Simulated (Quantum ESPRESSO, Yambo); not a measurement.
# TlTe (GaSe-type monolayer): Bethe-Salpeter spectra with Yambo, part 2 of 4

Aim: the absorption spectrum of TlTe (GaSe-type monolayer) with electron-hole interaction, and what each part of the kernel does.

Quantum ESPRESSO 7.5 and Yambo 5.3.0; PBE and many-body steps on it, plane waves. Known limits of the many-body steps: not at the basis limit; exchange with frozen shells missing; no spin-orbit coupling; bindings not settled in the k mesh.

So far. Step 4 (Screening and self-energy, 6×6×1 mesh, 73 bands …): The gap on the mesh goes from 0.45 eV to 1.22 eV, a correction of +0.77 eV. Step 5 (Excitons): The lowest state lies at 0.760 eV, 0.494 eV under the direct gap.

## (6) Levels from G0W0

This step: Bethe-Salpeter equation on PBE with G0W0 levels, plane waves, norm-conserving pseudopotentials.

Contents of bse3.in:

```
optics
bss
bse
em1s
dipoles
rim_cut
rim_w
RandQpts= 3000000
RandGvec= 100 RL
CUTGeo= "slab z"
RandGvecW= 9 RL
Chimod= "HARTREE"
BSKmod= "SEX"
BSEmod= "resonant"
BSSmod= "d"
BSENGexx= 30 Ry
BSENGBlk= 4 Ry
% BSEQptR
 1 | 1 |
%
% BSEBands
 25 | 31 |
%
% BEnRange
 0 | 5 | eV
%
% BDmRange
 0.1 | 0.1 | eV
%
BEnSteps= 101
% BLongDir
 1 | 0 | 0 |
%
% BndsRnXs
 1 | 49 |
%
NGsBlkXs= 4 Ry
% LongDrXs
 1 | 1 | 0 |
%
KfnQPdb= "E < ./gw1/ndb.QP"
WRbsWF
```

Started as:

```bash
$ OMP_NUM_THREADS=1 mpirun -n 4 yambo -F bse3.in -J bse3,bse2_W -C bse3 > bse3.log
```

Log:

```text
 Yambo, version 5.3.0

 [02] CORE Variables Setup
 =========================

  [... cell, symmetries and grids as in the set-up ...]

  [02.05] Energies & Occupations
  ==============================

  [X] === General ===
  [X] Electronic Temperature                        :  0.000000  0.000000 [eV K]
  [X] Bosonic    Temperature                        :  0.000000  0.000000 [eV K]
  [X] Finite Temperature mode                       : no
  [X] El. density                                   :  0.17073E+24 [cm-3]
  [X] Fermi Level                                   : -0.027259 [eV]

  [X] === Gaps and Widths ===
  [X] Conduction Band Min                           :  0.453506 [eV]
  [X] Valence Band Max                              :  0.000000 [eV]
  [X] Filled Bands                                  :  29
  [X] Empty Bands                                   :   30   73
  [X] Direct Gap                                    :  0.515210 [eV]
  [X] Direct Gap localized at k                     :  1
  [X] Indirect Gap                                  :  0.453506 [eV]
  [X] Indirect Gap between kpts                     :  2  1
  [X] Last valence band width                       :  1.022527 [eV]
  [X] 1st conduction band width                     :  0.894577 [eV]

 [03] Transferred momenta grid and indexing
 ==========================================

 IBZ Q-points                                      :   7
 BZ  Q-points                                      :   36

 K/Q-points units:
 rlu = crystal or reduced units; cc = cartesian coordinates; iku = interal k-units

 Q [1]          [rlu]:  0.000000  0.000000  0.000000
 Q [2]          [rlu]:  0.31824E-18  0.16667       0.0000
 Q [3]          [rlu]:  0.63647E-18  0.33333       0.0000
[...]
[K+QP] === Gaps and Widths ===
  [K+QP] Conduction Band Min                        :  1.224255 [eV]
  [K+QP] Valence Band Max                           :  0.000000 [eV]
  [K+QP] Filled Bands                               :  29
  [K+QP] Empty Bands                                :   30   73
  [K+QP] Direct Gap                                 :  1.254369 [eV]
  [K+QP] Direct Gap localized at k                  :  1
  [K+QP] Indirect Gap                               :  1.224255 [eV]
  [K+QP] Indirect Gap between kpts                  :  2  1
  [K+QP] Last valence band width                    :  1.094289 [eV]
  [K+QP] 1st conduction band width                  :  1.057255 [eV]

  [coarse-grid] Minimum Bare Gap        [ev]:  0.453506
  [coarse-grid] Minimum Gap Correction  [ev]:  0.770749

  Eqp @ K [1]
  -36.00461 -36.00461 -36.00453 -36.00453 -35.95541 -35.95541 -35.95528 -35.95528
  -35.93886 -35.93873 -11.34422 -11.05723 -11.05723 -10.96247 -10.89593 -10.89593
  -10.87972 -10.87972 -10.80500 -10.70468 -10.70468 -10.30102  -5.62103  -3.58797
[...]
Eqp @ K [2]
[...]
Eqp @ K [3]
[...]
Eqp @ K [4]
[...]
Eqp @ K [5]
[...]
Eqp @ K [6]
[...]
Eqp @ K [7]
[...]
10.83833  11.02098  11.29507  11.33113  11.76348  12.41173  12.58101  12.74917
   13.24460  13.60250  14.02501  14.47905  14.96427  14.98747  14.98850  15.19276

 [07] Dipoles
 ============

  [07.01] Setup: observables and procedures
  =========================================

  [WARNING] [r,Vnl^pseudo] included in position and velocity dipoles.

  [WARNING] In case H contains other non local terms, these are neglected

 [08] Static Dielectric Matrix
 =============================

    [09.01.05.03] Main kernel loop
    ==============================

    [09.01.05.04] Wave-Function Phases
    ==================================

    [BSE] WF phases found       :  75.85034 [o/o]

   [09.01.06] BSE solver(s) @q1
   ============================

   [09.01.07] Diago Solver @q1
   ===========================

 [12] Game Over & Game summary
```

Numbers from this step:

| Quantity | Value |
| --- | --- |
| transitions in the window | 360 |
| direct gap of the transition levels | 1.254 eV |
| lowest state | 0.7677 eV |
| first strong exciton (over a fiftieth of the strongest listed) | 0.8634 eV |
| binding of the lowest state below the direct gap | 0.4867 eV |

The lowest state lies at 0.768 eV, 0.487 eV under the direct gap.

The Im polarisability of the sheet has structure finer than the step of the table below, so its rows give means over 0.2 eV, whole bins alone (the curve runs from 0 to 5 eV). Peaks (eV: height): BSE 0.85: 38.3, 1.95: 31.5, 3.40: 24.6; no electron-hole interaction 1.45: 35.6, 2.50: 24.7, 2.80: 30.4, 3.30: 21.0, 3.95: 23.4.

Sheet polarisability (bohr); field along x; broadening 0.1 eV; transition window only. Limits: finite bands, cutoff and mesh; exchange with frozen shells missing; no spin-orbit coupling; exciton not shown settled in the k mesh. Table of Im polarisability of the sheet by photon energy; means over each step:

| photon energy (eV) | BSE | no electron-hole interaction |
| --- | --- | --- |
| 0.2 | 1.16 | 0.392 |
| 0.4 | 2.15 | 0.519 |
| 0.6 | 5.88 | 0.733 |
| 0.8 | 26.6 | 1.16 |
| 1.0 | 18.8 | 2.25 |
| 1.2 | 4.88 | 6.91 |
| 1.4 | 3.26 | 27.6 |
| 1.6 | 4.67 | 12.1 |
| 1.8 | 15.6 | 3.69 |
| 2.0 | 28.3 | 2.81 |
| 2.2 | 26.7 | 4.37 |
| 2.4 | 22.5 | 14.9 |
| 2.6 | 16.2 | 22.3 |
| 2.8 | 9.02 | 27.6 |
| 3.0 | 6.10 | 17.1 |
| 3.2 | 9.22 | 16.3 |
| 3.4 | 20.8 | 15.2 |
| 3.6 | 13.9 | 8.14 |
| 3.8 | 7.82 | 12.1 |
| 4.0 | 5.68 | 20.0 |
| 4.2 | 2.86 | 15.1 |
| 4.4 | 2.95 | 11.0 |
| 4.6 | 3.73 | 5.19 |
| 4.8 | 3.87 | 3.32 |

## (7) Triplet (no exchange term)

This step: Bethe-Salpeter equation on PBE with a scissors shift, plane waves, norm-conserving pseudopotentials.

bse4.in, as its differences from bse3.in of step 6:

```diff
@@ -15,3 +15,3 @@
 BSSmod= "d"
-BSENGexx= 30 Ry
+BSENGexx= 1 RL
 BSENGBlk= 4 Ry
@@ -40,3 +40,5 @@
 %
-KfnQPdb= "E < ./gw1/ndb.QP"
+% KfnQP_E
+ 0.739 | 1.0 | 1.0 |
+%
 WRbsWF
```

Started as:

```bash
$ OMP_NUM_THREADS=1 mpirun -n 4 yambo -F bse4.in -J bse4,bse2_W -C bse4 > bse4.log
```

Log:

```text
 Yambo, version 5.3.0

 [02] CORE Variables Setup
 =========================

  [... cell, symmetries and grids as in the set-up ...]

  [02.05] Energies & Occupations
  ==============================

  [X] === General ===
  [X] Electronic Temperature                        :  0.000000  0.000000 [eV K]
  [X] Bosonic    Temperature                        :  0.000000  0.000000 [eV K]
  [X] Finite Temperature mode                       : no
  [X] El. density                                   :  0.17073E+24 [cm-3]
  [X] Fermi Level                                   : -0.027259 [eV]

  [X] === Gaps and Widths ===
  [X] Conduction Band Min                           :  0.453506 [eV]
  [X] Valence Band Max                              :  0.000000 [eV]
  [X] Filled Bands                                  :  29
  [X] Empty Bands                                   :   30   73
  [X] Direct Gap                                    :  0.515210 [eV]
  [X] Direct Gap localized at k                     :  1
  [X] Indirect Gap                                  :  0.453506 [eV]
  [X] Indirect Gap between kpts                     :  2  1
  [X] Last valence band width                       :  1.022527 [eV]
  [X] 1st conduction band width                     :  0.894577 [eV]

 [03] Transferred momenta grid and indexing
 ==========================================

 IBZ Q-points                                      :   7
 BZ  Q-points                                      :   36

 K/Q-points units:
 rlu = crystal or reduced units; cc = cartesian coordinates; iku = interal k-units

 Q [1]          [rlu]:  0.000000  0.000000  0.000000
 Q [2]          [rlu]:  0.31824E-18  0.16667       0.0000
 Q [3]          [rlu]:  0.63647E-18  0.33333       0.0000
[...]
[K+QP] === Gaps and Widths ===
  [K+QP] Conduction Band Min                        :  1.192506 [eV]
  [K+QP] Valence Band Max                           :  0.000000 [eV]
  [K+QP] Filled Bands                               :  29
  [K+QP] Empty Bands                                :   30   73
  [K+QP] Direct Gap                                 :  1.254210 [eV]
  [K+QP] Direct Gap localized at k                  :  1
  [K+QP] Indirect Gap                               :  1.192506 [eV]
  [K+QP] Indirect Gap between kpts                  :  2  1
  [K+QP] Last valence band width                    :  1.022527 [eV]
  [K+QP] 1st conduction band width                  :  0.894577 [eV]

  [coarse-grid] Minimum Bare Gap        [ev]:  0.453506
  [coarse-grid] Minimum Gap Correction  [ev]:  0.739000

  Eqp @ K [1]
  -36.07307 -36.07307 -36.07299 -36.07299 -36.02387 -36.02387 -36.02375 -36.02375
  -36.00732 -36.00719 -11.41268 -11.12569 -11.12569 -11.03094 -10.96439 -10.96439
  -10.94819 -10.94819 -10.87347 -10.77314 -10.77314 -10.36948  -5.68949  -3.65643
[...]
Eqp @ K [2]
[...]
Eqp @ K [3]
[...]
Eqp @ K [4]
[...]
Eqp @ K [5]
[...]
Eqp @ K [6]
[...]
Eqp @ K [7]
[...]
10.83389  11.01654  11.29063  11.32669  11.75904  12.40729  12.57657  12.74473
   13.24017  13.59806  14.02057  14.47461  14.95984  14.98304  14.98407  15.18832

 [07] Dipoles
 ============

  [07.01] Setup: observables and procedures
  =========================================

  [WARNING] [r,Vnl^pseudo] included in position and velocity dipoles.

  [WARNING] In case H contains other non local terms, these are neglected

 [08] Static Dielectric Matrix
 =============================

    [09.01.05.03] Main kernel loop
    ==============================

    [09.01.05.04] Wave-Function Phases
    ==================================

    [BSE] WF phases found       :  75.85034 [o/o]

   [09.01.06] BSE solver(s) @q1
   ============================

   [09.01.07] Diago Solver @q1
   ===========================

 [12] Game Over & Game summary
```

The lowest triplet lies at 0.664 eV; without spin-orbit coupling triplets are dark, so no spectrum is read.

## (8) Beyond Tamm-Dancoff

bse5.in, as its differences from bse4.in of step 7:

```diff
@@ -13,5 +13,5 @@
 BSKmod= "SEX"
-BSEmod= "resonant"
+BSEmod= "coupling"
 BSSmod= "d"
-BSENGexx= 1 RL
+BSENGexx= 30 Ry
 BSENGBlk= 4 Ry
```

Started as:

```bash
$ OMP_NUM_THREADS=1 mpirun -n 4 yambo -F bse5.in -J bse5,bse2_W -C bse5 > bse5.log
```

Log:

```text
 Yambo, version 5.3.0

 [02] CORE Variables Setup
 =========================

  [... cell, symmetries and grids as in the set-up ...]

  [02.05] Energies & Occupations
  ==============================

  [X] === General ===
  [X] Electronic Temperature                        :  0.000000  0.000000 [eV K]
  [X] Bosonic    Temperature                        :  0.000000  0.000000 [eV K]
  [X] Finite Temperature mode                       : no
  [X] El. density                                   :  0.17073E+24 [cm-3]
[...]
=========================================

  [WARNING] [r,Vnl^pseudo] included in position and velocity dipoles.

  [WARNING] In case H contains other non local terms, these are neglected

 [08] Static Dielectric Matrix
 =============================

    [09.01.05.03] Main kernel loop
    ==============================

    [09.01.05.04] Wave-Function Phases
    ==================================

    [BSE] WF phases found       :  75.85034 [o/o]

   [09.01.06] BSE solver(s) @q1
   ============================

   [09.01.07] Diago Solver @q1
   ===========================

   [WARNING] Parallel non-herm diag not yet implemented. Switching to LK

 [12] Game Over & Game summary
```

This step gave:

```
transitions in the window                                      : 360
direct gap of the transition levels                            : 1.254 eV
lowest state                                                   : 0.7451 eV
first strong exciton (over a fiftieth of the strongest listed) : 0.9426 eV
binding of the lowest state below the direct gap               : 0.5091 eV
```

The lowest state lies at 0.745 eV, 0.509 eV under the direct gap.

## (9) Finite momentum (q 2)

bse6.in, as its differences from bse5.in of step 8:

```diff
@@ -13,3 +13,3 @@
 BSKmod= "SEX"
-BSEmod= "coupling"
+BSEmod= "resonant"
 BSSmod= "d"
@@ -18,3 +18,3 @@
 % BSEQptR
- 1 | 1 |
+ 2 | 2 |
 %
@@ -24,3 +24,3 @@
 % BEnRange
- 0 | 5 | eV
+ 0 | 4 | eV
 %
@@ -29,3 +29,3 @@
 %
-BEnSteps= 101
+BEnSteps= 81
 % BLongDir
```

Started as:

```bash
$ OMP_NUM_THREADS=1 mpirun -n 4 yambo -F bse6.in -J bse6,bse2_W -C bse6 > bse6.log
```

Log:

```text
 Yambo, version 5.3.0

 [02] CORE Variables Setup
 =========================

  [... cell, symmetries and grids as in the set-up ...]

  [02.05] Energies & Occupations
  ==============================

  [X] === General ===
  [X] Electronic Temperature                        :  0.000000  0.000000 [eV K]
  [X] Bosonic    Temperature                        :  0.000000  0.000000 [eV K]
  [X] Finite Temperature mode                       : no
  [X] El. density                                   :  0.17073E+24 [cm-3]
[...]
[07] Dipoles
 ============

  [07.01] Setup: observables and procedures
  =========================================

  [WARNING] [r,Vnl^pseudo] included in position and velocity dipoles.

  [WARNING] In case H contains other non local terms, these are neglected

 [08] Static Dielectric Matrix
 =============================

    [09.01.05.03] Main kernel loop
    ==============================

    [09.01.05.04] Wave-Function Phases
    ==================================

    [BSE] WF phases found       :  75.85034 [o/o]

   [09.01.06] BSE solver(s) @q2
   ============================

   [09.01.07] Diago Solver @q2
   ===========================

 [12] Game Over & Game summary
```

Numbers from this step:

```yaml
transitions_in_the_window: 360
lowest_state: 0.6836 eV
first_strong_exciton_over_a_fiftieth_of_the_strongest_listed: 1.618 eV
```

The lowest state lies at 0.684 eV.

Sheet polarisability (bohr); longitudinal response along q; broadening 0.1 eV; transition window only; momentum transfer q number 2. Limits: finite bands, cutoff and mesh; exchange with frozen shells missing; no spin-orbit coupling; exciton not shown settled in the k mesh. The Im polarisability of the sheet by photon energy; read off at these points:

| photon energy (eV) | BSE | no electron-hole interaction |
| --- | --- | --- |
| 0.00 | 0.0221 | 0.0248 |
| 0.15 | 0.0234 | 0.0262 |
| 0.30 | 0.0248 | 0.0277 |
| 0.40 | 0.0258 | 0.0288 |
| 0.55 | 0.0276 | 0.0306 |
| 0.70 | 0.0297 | 0.0326 |
| 0.85 | 0.0322 | 0.0349 |
| 0.95 | 0.0342 | 0.0366 |
| 1.10 | 0.0380 | 0.0395 |
| 1.25 | 0.0435 | 0.0430 |
| 1.40 | 0.0522 | 0.0473 |
| 1.50 | 0.0636 | 0.0508 |
| 1.65 | 0.111 | 0.0575 |
| 1.80 | 0.186 | 0.0676 |
| 1.95 | 0.196 | 0.0860 |
| 2.05 | 0.226 | 0.112 |
| 2.20 | 0.190 | 0.221 |
| 2.35 | 0.234 | 0.306 |
| 2.50 | 0.244 | 0.425 |
| 2.60 | 0.272 | 0.417 |
| 2.75 | 0.399 | 0.322 |
| 2.90 | 0.860 | 0.376 |
| 3.05 | 0.851 | 0.384 |
| 3.15 | 0.968 | 0.465 |
| 3.20 | 1.00 | 0.491 |
| 3.30 | 0.932 | 0.644 |
| 3.45 | 1.17 | 1.16 |
| 3.50 | 1.23 | 1.13 |
| 3.60 | 1.00 | 1.28 |
| 3.70 | 0.615 | 1.48 |
| 3.85 | 0.659 | 1.63 |
| 3.90 | 0.674 | 1.66 |
| 4.00 | 0.439 | 1.90 |

## (10) Finite momentum (q 3)

bse7.in, as its differences from bse6.in of step 9:

```diff
@@ -18,3 +18,3 @@
 % BSEQptR
- 2 | 2 |
+ 3 | 3 |
 %
```

Started as:

```bash
$ OMP_NUM_THREADS=1 mpirun -n 4 yambo -F bse7.in -J bse7,bse2_W -C bse7 > bse7.log
```

Log:

```text
 Yambo, version 5.3.0

 [02] CORE Variables Setup
 =========================

  [... cell, symmetries and grids as in the set-up ...]

  [02.05] Energies & Occupations
  ==============================

  [X] === General ===
  [X] Electronic Temperature                        :  0.000000  0.000000 [eV K]
  [X] Bosonic    Temperature                        :  0.000000  0.000000 [eV K]
  [X] Finite Temperature mode                       : no
  [X] El. density                                   :  0.17073E+24 [cm-3]
[...]
[07] Dipoles
 ============

  [07.01] Setup: observables and procedures
  =========================================

  [WARNING] [r,Vnl^pseudo] included in position and velocity dipoles.

  [WARNING] In case H contains other non local terms, these are neglected

 [08] Static Dielectric Matrix
 =============================

    [09.01.05.03] Main kernel loop
    ==============================

    [09.01.05.04] Wave-Function Phases
    ==================================

    [BSE] WF phases found       :  75.85034 [o/o]

   [09.01.06] BSE solver(s) @q3
   ============================

   [09.01.07] Diago Solver @q3
   ===========================

 [12] Game Over & Game summary
```

Numbers from this step:

```
transitions in the window                                      : 360
lowest state                                                   : 0.8773 eV
first strong exciton (over a fiftieth of the strongest listed) : 1.478 eV
```

The lowest state lies at 0.877 eV.

Sheet polarisability (bohr); longitudinal response along q; broadening 0.1 eV; transition window only; momentum transfer q number 3. Limits: finite bands, cutoff and mesh; exchange with frozen shells missing; no spin-orbit coupling; exciton not shown settled in the k mesh. Im polarisability of the sheet against photon energy; read off at these points:

| photon energy (eV) | BSE | no electron-hole interaction |
| --- | --- | --- |
| 0.00 | 0.0152 | 0.0191 |
| 0.15 | 0.0162 | 0.0204 |
| 0.30 | 0.0172 | 0.0219 |
| 0.40 | 0.0180 | 0.0229 |
| 0.55 | 0.0193 | 0.0247 |
| 0.70 | 0.0209 | 0.0267 |
| 0.85 | 0.0227 | 0.0290 |
| 0.95 | 0.0242 | 0.0307 |
| 1.10 | 0.0269 | 0.0338 |
| 1.25 | 0.0312 | 0.0374 |
| 1.40 | 0.0408 | 0.0420 |
| 1.50 | 0.0552 | 0.0459 |
| 1.65 | 0.0527 | 0.0540 |
| 1.80 | 0.0635 | 0.0690 |
| 1.95 | 0.112 | 0.116 |
| 2.05 | 0.154 | 0.158 |
| 2.20 | 0.187 | 0.122 |
| 2.35 | 0.165 | 0.170 |
| 2.50 | 0.210 | 0.293 |
| 2.60 | 0.219 | 0.407 |
| 2.75 | 0.305 | 0.496 |
| 2.90 | 0.454 | 0.356 |
| 3.00 | 0.482 | 0.450 |
| 3.05 | 0.464 | 0.544 |
| 3.15 | 0.366 | 0.656 |
| 3.30 | 0.416 | 1.06 |
| 3.45 | 0.481 | 1.63 |
| 3.60 | 0.953 | 1.31 |
| 3.70 | 1.07 | 1.40 |
| 3.85 | 0.973 | 1.80 |
| 4.00 | 1.34 | 2.17 |

[end of part 2 of 4]

[Paths, hosts, dates, memory and timing lines, banners, echoed tables and standing remarks are left out of the program output.]

[Logs are printed without paths, hosts, clocks, repeated set-up lines and the standing remarks that a program may print on its own settings, such as how far it seeks lower states.]

[Runs of the session that timed out or met a known fault of the program may be left out.]

[Hosts, paths, dates, database ids (printed as entryN), source tags and the programs' standing remarks are cut or masked in the printed files.]
